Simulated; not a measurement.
Computed results, one entry a study.

```xyz
3
Lattice="3.228 0.000 0.000 -1.614 2.795 0.000 0.000 0.000 28.308" Properties=species:S:1:pos:R:3 subject="SnO2 monolayer (1T): the cell at rest" method="DFT PBE, scalar-relativistic, plane waves, PAW" program="unnamed code" settings_of_one_run="cutoff 420 eV, 12×12×1 k-mesh, fixed occupations" cost="4 runs, 21 s in all on 8 threads of Arm Neoverse N1, shared host (the runs of this entry)" notes="Values taken over the cell’s volume include its vacuum. The program’s warnings: xc potential rough in thin density. Spin-orbit coupling is left out, which can matter for the heavy elements here. The starting cell was built on a prototype and not taken from a measurement." space_group_after_relaxation_within_0p01_a="P-3m1" lattice_constant_a="3.228 Å" lattice_constant_b="3.228 Å" area_per_atom="3.01 Å²" gap_on_the_k_mesh="2.61 eV"
Sn    0.000    0.000   10.000
O     0.000    1.863   11.012
O     1.614    0.932    8.988
```

[Logs are printed without paths, hosts, clocks, repeated set-up lines and the standing remarks that a program may print on its own settings, such as how far it seeks lower states.]

[Hosts, paths, dates, database ids (printed as entryN), source tags and the programs' standing remarks are cut or masked in the printed files.]
